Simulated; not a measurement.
## honeycomb BAs 3 layers, AA': gap against applied field, fitted and tested on a withheld row

System: honeycomb BAs 3 layers, AA', 3 As and 3 B in the cell. Cell as run: a = 3.371, b = 3.371, c = 26.002 Å, angles 90.0, 90.0, 120.0°, 6 atoms. From the study “3-layer honeycomb BAs (AA') in a perpendicular field”.

Method: plane-wave DFT, PBE-D3(BJ), built-in PAW (set soft_1); response to a field along the normal, atoms held; PAW set soft_1. The program's warnings: xc potential rough in thin density. Semilocal functionals give gaps that are too small, and excitons are not included. Spin-orbit coupling is left out.

The smaller of the gaps on the path and on the k-mesh, counted as 0 under 0.03 eV.

Results; the value marked ? is withheld:

```
applied field (V/Å)  gap (eV)
               -0.1    0.6756
                  0         ?
                0.1    0.6756
                0.2    0.6297
                0.3    0.5606
```

Fit the rows given and predict the gap at applied field = 0 V/Å.

**Law.** A field shifts band edges to first order where they sit on different layers and to second order through mixing, so the gap is fitted as a parabola in the field. In symbols, E_g = c0 + c1 F + c2 F², with gap in eV.

**Fit.** Least squares on 4 rows gives c0 = 0.689218, c1 = -0.0070636 and c2 = -1.41227.

| applied field (V/Å) | computed | fit | computed − fit |
| --- | --- | --- | --- |
| -0.1 | 0.6756 | 0.67580 | -0.00020 |
| 0.1 | 0.6756 | 0.67439 | 0.00121 |
| 0.2 | 0.6297 | 0.63131 | -0.00161 |
| 0.3 | 0.5606 | 0.55999 | 0.00061 |

The linear term is -0.00706 eV per V/Å and the quadratic one -1.41 eV per (V/Å)².

**Prediction.** At applied field = 0 V/Å the law predicts 0.68922 eV. The computed value is 0.6934 eV, 0.00418 above the prediction (0.6 % of it). The row lies between fitted rows, so this is an interpolation.

Measured cost of this study's runs, whether or not they are used above (PBE-D3(BJ), BAs, 6 atoms, k-mesh 18×18×1, cutoff 420 eV), all on 2 threads of AMD EPYC 9R14 (Zen 4), shared host:

| run | runs | wall time |
| --- | --- | --- |
| SCF, bands and DOS | 1 | 17 s |
| SCF and bands | 4 | 18 to 19 s each |

[Logs are printed without paths, hosts, clocks, repeated set-up lines and the standing remarks that a program may print on its own settings, such as how far it seeks lower states.]

[Hosts, paths, dates, database ids (printed as entryN), source tags and the programs' standing remarks are cut or masked in the printed files.]

[Maps of the electrostatic potential energy from the program leave out the sawtooth potential of an applied field or a dipole correction, so their vacuum need not be flat; planar profiles and work functions include it.]
